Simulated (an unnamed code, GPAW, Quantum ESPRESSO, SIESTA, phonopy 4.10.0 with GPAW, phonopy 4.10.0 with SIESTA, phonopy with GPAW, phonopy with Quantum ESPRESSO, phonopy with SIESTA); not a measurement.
# BiPb3 (Pm-3m): modes at Γ in several programs, part 2 of 2

Is this structure of BiPb3 (Pm-3m) stable at the zone centre, and do the programs agree?

Quantum ESPRESSO 7.5; DFT PBE, scalar-relativistic, plane waves, JTH PAW pseudopotentials (first level; the others are named where they enter).

So far. Step 2 (A probe with smearing): No gap opens on this mesh, so smearing is kept; the start stands at 4.4 GPa. Step 5 (Force constants by phonopy, Quantum ESPRESSO PBE (own …): The lowest optical mode at Γ lies at 25 cm⁻¹.

The structure was built from a prototype and need not be the compound's stable phase.

## 7. Forces on displaced atoms, GPAW PBE (own cell)

Level of this step: DFT PBE, scalar-relativistic, plane waves, GPAW PAW setups (GPAW).

The input, forces.py:

```python
import os
import numpy as np
from ase.io import read, write
from gpaw import GPAW, PW, FermiDirac
from glob import glob
from ase.parallel import parprint, world

def calculator(label):
    return GPAW(mode=PW(500), xc='PBE', kpts={'size': (8, 8, 8), 'gamma': True}, occupations=FermiDirac(0.1),
                convergence={'forces': 1e-4, 'density': 1e-7}, maxiter=200, txt=label + '.txt')

forces = []
for name in sorted(glob('POSCAR-*')):
    atoms = read(name, format='vasp')
    atoms.calc = calculator(name.replace('POSCAR', 'disp'))
    forces.append(atoms.get_forces())
    parprint(name, 'energy', round(atoms.get_potential_energy(), 6), 'eV  largest force', round(float(abs(forces[-1]).max()), 5), 'eV/A', flush=True)
if world.rank == 0:
    np.save('forces.npy', np.array(forces))
```

The input, POSCAR:

```
Bi Pb
 1.0000000000000000
     5.0428708000000002    0.0000000000000000    0.0000000000000000
     0.0000000000000000    5.0428708000000002    0.0000000000000000
     0.0000000000000000    0.0000000000000000    5.0428708000000002
 Bi  Pb 
   1   3
Direct
  0.0000000000000000  0.0000000000000000  0.0000000000000000
  0.0000000000000000  0.5000000000000000  0.5000000000000000
  0.5000000000000000  0.0000000000000000  0.5000000000000000
  0.5000000000000000  0.5000000000000000  0.0000000000000000
```

The input, displace.py:

```python
import phonopy
from phonopy.interface.calculator import read_crystal_structure, write_supercells_with_displacements

cell, info = read_crystal_structure('POSCAR', interface_mode='vasp')
ph = phonopy.Phonopy(cell, supercell_matrix=[1, 1, 1], primitive_matrix='P')
ph.generate_displacements(distance=0.03)
write_supercells_with_displacements('vasp', ph.supercell, ph.supercells_with_displacements)
ph.save('phonopy_disp.yaml')
print(len(ph.supercells_with_displacements), 'displaced supercells of', len(ph.supercell), 'atoms')
```

Started as:

```console
python displace.py
mpirun -n 4 gpaw python forces.py
```

Log:

```text
POSCAR-001 energy -16.065312 eV  largest force 0.02205 eV/A
POSCAR-002 energy -16.065124 eV  largest force 0.02659 eV/A
```

Worked out from the results:

```yaml
net_force_left_over_by_displaced_cell: 2.00e-5, 2.00e-5 eV/Å
```

The largest force components lie between 0.022 and 0.027 eV/Å.

## 8. Force constants by phonopy, GPAW PBE (own cell)

The input, phonons.py:

```python
import numpy as np
import phonopy

ph = phonopy.load('phonopy_disp.yaml', produce_fc=False, is_nac=False)
f = np.load('forces.npy')
ph.forces = f - f.mean(axis=1, keepdims=True)
ph.produce_force_constants()
ph.symmetrize_force_constants()
ph.run_qpoints([[0, 0, 0]])
print('THz', np.round(ph.qpoints.frequencies[0], 3))
ph.set_irreps([0, 0, 0], degeneracy_tolerance=0.05)
ph.show_irreps()
```

Started as:

```console
python phonons.py
```

Log:

```text
THz [-0.    -0.     0.     0.637  0.637  0.637  0.719  0.719  0.719  1.953
  1.953  1.953]

-------------------------------
  Irreducible representations
-------------------------------
q-point: [0. 0. 0.]
Point group: m-3m
Point group at q-point: m-3m

Original rotation matrices:

     1         2         3         4         5         6
 --------  --------  --------  --------  --------  --------
  1  0  0  -1  0  0   0 -1  0   0  1  0  -1  0  0   1  0  0
  0  1  0   0 -1  0   1  0  0  -1  0  0   0 -1  0   0  1  0
  0  0  1   0  0 -1   0  0  1   0  0 -1   0  0  1   0  0 -1

     7         8         9        10        11        12
 --------  --------  --------  --------  --------  --------
  0  1  0   0 -1  0   1  0  0  -1  0  0   0 -1  0   0  1  0
 -1  0  0   1  0  0   0 -1  0   0  1  0  -1  0  0   1  0  0
  0  0  1   0  0 -1   0  0 -1   0  0  1   0  0 -1   0  0  1

    13        14        15        16        17        18
 --------  --------  --------  --------  --------  --------
 -1  0  0   1  0  0   0  1  0   0 -1  0   0  0  1   0  0 -1
  0  1  0   0 -1  0   1  0  0  -1  0  0   1  0  0  -1  0  0
  0  0 -1   0  0  1   0  0 -1   0  0  1   0  1  0   0 -1  0

    19        20        21        22        23        24
 --------  --------  --------  --------  --------  --------
  0  0  1   0  0 -1   0  0  1   0  0 -1   0  0  1   0  0 -1
  0 -1  0   0  1  0  -1  0  0   1  0  0   0  1  0   0 -1  0
  1  0  0  -1  0  0   0 -1  0   0  1  0  -1  0  0   1  0  0

    25        26        27        28        29        30
 --------  --------  --------  --------  --------  --------
  0  0 -1   0  0  1   0  0 -1   0  0  1   0  0 -1   0  0  1
  1  0  0  -1  0  0   0 -1  0   0  1  0  -1  0  0   1  0  0
  0 -1  0   0  1  0  -1  0  0   1  0  0   0  1  0   0 -1  0

    31        32        33        34        35        36
 --------  --------  --------  --------  --------  --------
  0  0 -1   0  0  1   0  1  0   0 -1  0   1  0  0  -1  0  0
[...]
37        38        39        40        41        42
 --------  --------  --------  --------  --------  --------
[...]
43        44        45        46        47        48
 --------  --------  --------  --------  --------  --------
[...]
Transformation matrix:

 1.000  0.000  0.000
 0.000  1.000  0.000
 0.000  0.000  1.000

Rotation matrices after transformation matrix:

     E         i        C4        S4       C4^2       sgh
 --------  --------  --------  --------  --------  --------
[...]
C4        S4       C4^2       sgh       C2        sgd
 --------  --------  --------  --------  --------  --------
[...]
C4^2       sgh       C2        sgd       C3        S6
 --------  --------  --------  --------  --------  --------
[...]
C2        sgd       C3        S6        C4        S4
 --------  --------  --------  --------  --------  --------
[...]
C3        S6        C2        sgd       C3        S6
 --------  --------  --------  --------  --------  --------
[...]
C4        S4        C3        S6        C4        S4
 --------  --------  --------  --------  --------  --------
[...]
0  1  0   0 -1  0   0  0  1   0  0 -1   0  0  1   0  0 -1
  1  0  0  -1  0  0   1  0  0  -1  0  0   0 -1  0   0  1  0

    C3        S6        C2        sgd       C3        S6
 --------  --------  --------  --------  --------  --------
  0 -1  0   0  1  0  -1  0  0   1  0  0   0 -1  0   0  1  0
  0  0  1   0  0 -1   0  0  1   0  0 -1   0  0 -1   0  0  1
 -1  0  0   1  0  0   0  1  0   0 -1  0   1  0  0  -1  0  0

    C2        sgd       C3        S6        C4        S4
 --------  --------  --------  --------  --------  --------
 -1  0  0   1  0  0   0  1  0   0 -1  0   1  0  0  -1  0  0
  0  0 -1   0  0  1   0  0 -1   0  0  1   0  0 -1   0  0  1
  0 -1  0   0  1  0  -1  0  0   1  0  0   0  1  0   0 -1  0

Character table:

  1 (   0.000): T1u
    ( 3,   0.0) ( 3, 180.0) ( 1,   0.0) ( 1, 180.0) ( 1, 180.0) ( 1,   0.0)
    ( 1,   0.0) ( 1, 180.0) ( 1, 180.0) ( 1,   0.0) ( 1, 180.0) ( 1,   0.0)
    ( 1, 180.0) ( 1,   0.0) ( 1, 180.0) ( 1,   0.0) ( 0,   0.0) ( 0,   0.0)
    ( 1, 180.0) ( 1,   0.0) ( 0,   0.0) ( 0,   0.0) ( 1,   0.0) ( 1, 180.0)
    ( 0,   0.0) ( 0,   0.0) ( 1, 180.0) ( 1,   0.0) ( 0,   0.0) ( 0,   0.0)
    ( 1,   0.0) ( 1, 180.0) ( 0,   0.0) ( 0,   0.0) ( 1,   0.0) ( 1, 180.0)
    ( 0,   0.0) ( 0,   0.0) ( 1, 180.0) ( 1,   0.0) ( 0,   0.0) ( 0,   0.0)
    ( 1, 180.0) ( 1,   0.0) ( 0,   0.0) ( 0,   0.0) ( 1,   0.0) ( 1, 180.0)

  4 (   0.637): T1u
    ( 3,   0.0) ( 3, 180.0) ( 1,   0.0) ( 1, 180.0) ( 1, 180.0) ( 1,   0.0)
    ( 1,   0.0) ( 1, 180.0) ( 1, 180.0) ( 1,   0.0) ( 1, 180.0) ( 1,   0.0)
    ( 1, 180.0) ( 1,   0.0) ( 1, 180.0) ( 1,   0.0) ( 0,   0.0) ( 0,   0.0)
    ( 1, 180.0) ( 1,   0.0) ( 0,   0.0) ( 0,   0.0) ( 1,   0.0) ( 1, 180.0)
    ( 0,   0.0) ( 0,   0.0) ( 1, 180.0) ( 1,   0.0) ( 0,   0.0) ( 0,   0.0)
    ( 1,   0.0) ( 1, 180.0) ( 0,   0.0) ( 0,   0.0) ( 1,   0.0) ( 1, 180.0)
    ( 0,   0.0) ( 0,   0.0) ( 1, 180.0) ( 1,   0.0) ( 0,   0.0) ( 0,   0.0)
    ( 1, 180.0) ( 1,   0.0) ( 0,   0.0) ( 0,   0.0) ( 1,   0.0) ( 1, 180.0)

  7 (   0.719): T2u
[...]
10 (   1.953): T1u
    ( 3,   0.0) ( 3, 180.0) ( 1,   0.0) ( 1, 180.0) ( 1, 180.0) ( 1,   0.0)
    ( 1,   0.0) ( 1, 180.0) ( 1, 180.0) ( 1,   0.0) ( 1, 180.0) ( 1,   0.0)
    ( 1, 180.0) ( 1,   0.0) ( 1, 180.0) ( 1,   0.0) ( 0,   0.0) ( 0,   0.0)
    ( 1, 180.0) ( 1,   0.0) ( 0,   0.0) ( 0,   0.0) ( 1,   0.0) ( 1, 180.0)
    ( 0,   0.0) ( 0,   0.0) ( 1, 180.0) ( 1,   0.0) ( 0,   0.0) ( 0,   0.0)
    ( 1,   0.0) ( 1, 180.0) ( 0,   0.0) ( 0,   0.0) ( 1,   0.0) ( 1, 180.0)
    ( 0,   0.0) ( 0,   0.0) ( 1, 180.0) ( 1,   0.0) ( 0,   0.0) ( 0,   0.0)
    ( 1, 180.0) ( 1,   0.0) ( 0,   0.0) ( 0,   0.0) ( 1,   0.0) ( 1, 180.0)
```

Numbers from this step:

```
highest optical zone-centre mode (no LO-TO term) : 65.14 cm⁻¹
lowest optical zone-centre mode                  : 21.25 cm⁻¹
```

No LO-TO term; unit eigenvectors of the mass-weighted matrix. The modes at Γ (shares of kinetic energy by element, %):

```
mode  frequency (cm⁻¹)  symmetry  Bi %  Pb %
   1               0.0       T1u    25    75
   2               0.0       T1u    25    75
   3               0.0       T1u    25    75
   4              21.2       T1u    59    41
   5              21.2       T1u    59    41
   6              21.2       T1u    59    41
   7              24.0       T2u     0   100
   8              24.0       T2u     0   100
   9              24.0       T2u     0   100
  10              65.1       T1u    16    84
  11              65.1       T1u    16    84
  12              65.1       T1u    16    84
```

Displacements in mode 4 (21.2 cm⁻¹), the largest set to 1:
```
Bi1 -0.37 -0.23  1.00
Pb2  0.31  0.02 -0.09
Pb3  0.03  0.19 -0.09
Pb4  0.03  0.02 -0.84
```

Displacements in mode 12 (65.1 cm⁻¹), the largest set to 1:
```
Bi1  0.00 -0.01  0.69
Pb2  0.00  0.01 -0.85
Pb3  0.00 -0.01 -0.85
Pb4  0.00  0.01  1.00
```

The highest optical mode goes from 67.5 cm⁻¹ in the first level to 65.1 cm⁻¹, in a cell 0.5 % larger, which alone would push it that way.

## 9. The two compared: Quantum ESPRESSO PBE JTH PAW 40 (own cell) and GPAW PBE 500 (own cell)

Both runs label their modes, so like is set beside like.

Numbers from this step:

| Property | Result |
| --- | --- |
| root-mean-square difference | 3.09 cm⁻¹ |
| largest difference | 3.7 cm⁻¹ |

Optical modes, paired by symmetry label. Frequencies side by side, by row:

```
q (reciprocal lattice)  mode  Quantum ESPRESSO PBE JTH PAW 40 (own cell) (cm⁻¹)  GPAW PBE 500 (own cell) (cm⁻¹)
                 0 0 0     4                                              24.95                           21.25
                 0 0 0     5                                              24.95                           21.25
                 0 0 0     6                                              24.95                           21.25
                 0 0 0     7                                              27.07                           23.98
                 0 0 0     8                                              27.07                           23.98
                 0 0 0     9                                              27.07                           23.98
                 0 0 0    10                                              67.48                           65.14
                 0 0 0    11                                              67.48                           65.14
                 0 0 0    12                                              67.48                           65.14
```

The largest difference on the solved modes is 3.7 cm⁻¹, 5.5 % of the first level's highest frequency, on a mode that goes from 25 to 21 cm⁻¹.

## 10. All levels side by side

Results are set side by side.

Optical modes at the zone centre, no LO-TO term. Levels:

```
                                     level  volume (Å³/atom)  highest (cm⁻¹)  median (cm⁻¹)  lowest optical (cm⁻¹)  imaginary modes
Quantum ESPRESSO PBE JTH PAW 40 (own cell)             31.91            67.5           27.1                   24.9                0
                   GPAW PBE 500 (own cell)             32.06            65.1             24                   21.2                0
```

The highest mode spans 65.1 to 67.5 cm⁻¹ over the rows.

## 11. Results

| Property | Result |
| --- | --- |
| space group after relaxation | Pm-3m |
| highest and lowest optical mode, Quantum ESPRESSO PBE JTH PAW 40 (own cell) | 68 and 25 cm⁻¹ |
| highest and lowest optical mode, GPAW PBE 500 (own cell) | 65 and 21 cm⁻¹ |
| highest optical zone-centre mode (no LO-TO term) (first level) | 67.5 cm⁻¹ |

In words: With Quantum ESPRESSO PBE the optical modes of BiPb3 at the zone centre run from 25 to 67 cm⁻¹, so it is stable at Γ. Each in its own relaxed cell, GPAW PBE 500 misses Quantum ESPRESSO PBE JTH PAW 40 by 4.6 % of its highest frequency (root mean square). Run on this crystal but set aside and not shown: SIESTA PBE DZP (a faulty published potential; it missed the first level by 18 % in the root mean square); SIESTA PBE SZP (a faulty published potential; it missed the first level by 25 % in the root mean square). No row of the table has an imaginary mode at the zone centre; other wavevectors were not solved. Left out of this account: PBE with numerical atomic orbitals (DZP), PseudoDojo NC converted to PSML, since a potential file or the pair correction is known to be faulty here; PBE with numerical atomic orbitals (SZP), PseudoDojo NC converted to PSML, since a potential file or the pair correction is known to be faulty here. What is said of the levels holds for those shown. These are harmonic frequencies at zero temperature: anharmonic shifts and linewidths and thermal expansion are left out. Spin-orbit coupling is left out, which can matter for the heavy elements here. In a metal the frequencies hang on the k mesh and the smearing, most of all near Kohn anomalies. The runs are without spin polarisation, although the cell has an odd electron count or an open d or f shell, so a magnetic state was not tested. The structure is a hypothetical one, built on a prototype. The electrons are smeared by 0.1 eV in the forces, which acts like an electron temperature; in a metal or semimetal, modes can move by several per cent with it and with the k mesh.

[Host names and launcher messages were left out of these logs when they were recorded.]

[Logs are printed without paths, hosts, clocks, repeated set-up lines and the standing remarks that a program may print on its own settings, such as how far it seeks lower states.]

[Hosts, paths, dates, database ids (printed as entryN), source tags and the programs' standing remarks are cut or masked in the printed files.]
